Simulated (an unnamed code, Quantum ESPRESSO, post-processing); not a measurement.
### Ballistic transmission: H₂ in line between two Zn chains

The cell holds 14 atoms: 12 Zn and 2 H. Cell: a = 7.500 Å, b = 7.500 Å, c = 32.471 Å, α = 90.0°, β = 90.0°, γ = 90.0°. Regions: left lead, 6 atoms (6 Zn); channel, 2 atoms (2 H); right lead, 6 atoms (6 Zn). Vacuum lies along a and b. The structure is stacked along c, and the current runs across the ab planes.

```
method                          : plane-wave DFT, PBE, GBRV ultrasoft pseudopotentials (and 2 further levels or steps)
program                         : Quantum ESPRESSO 7.5, the unnamed code and post-processing
settings of one run             : cutoff 34 Ry, smearing, Marzari-Vanderbilt smearing, smearing width 0.01 Ry, SCF threshold 1.00e-7 Ry, gbrv-pbe-1.5 potentials, 1×1×3 k-mesh, mpi ranks 4, pools 1, omp threads 1
notes                           : The geometry is as built, not relaxed, and the leads are short.
conductance by pwcond, in doubt : 0.397 G₀
conductance by unnamed          : 0.911 G₀
```

pwcond (PBE, GBRV ultrasoft) gives 0.397 G₀ and the unnamed code (PAW) 0.911 G₀ a cell at the Fermi level; the pwcond value is in doubt, since it shows a transmission that the second code doesn't bear out within a factor of two. No independent third code was run.

Measured cost of this study's runs, whether or not they are used above (PBE, Zn6H, 14 atoms), on shared hosts:

| program | run | k-mesh | cutoff | hardware | wall time |
| --- | --- | --- | --- | --- | --- |
| unnamed code | SCF and transmission | 1×1×4 | 420 eV | 4 threads of Arm Neoverse V2 | 34 s |

Each time is that of one step. Some steps read the files of earlier runs, which need not all be listed here.

[Logs are printed without paths, hosts, clocks, repeated set-up lines and the standing remarks that a program may print on its own settings, such as how far it seeks lower states.]

[Hosts, paths, dates, database ids (printed as entryN), source tags and the programs' standing remarks are cut or masked in the printed files.]

[Maps of the electrostatic potential energy from the unnamed code leave out the sawtooth potential of an applied field or a dipole correction, so their vacuum need not be flat; planar profiles and work functions include it.]
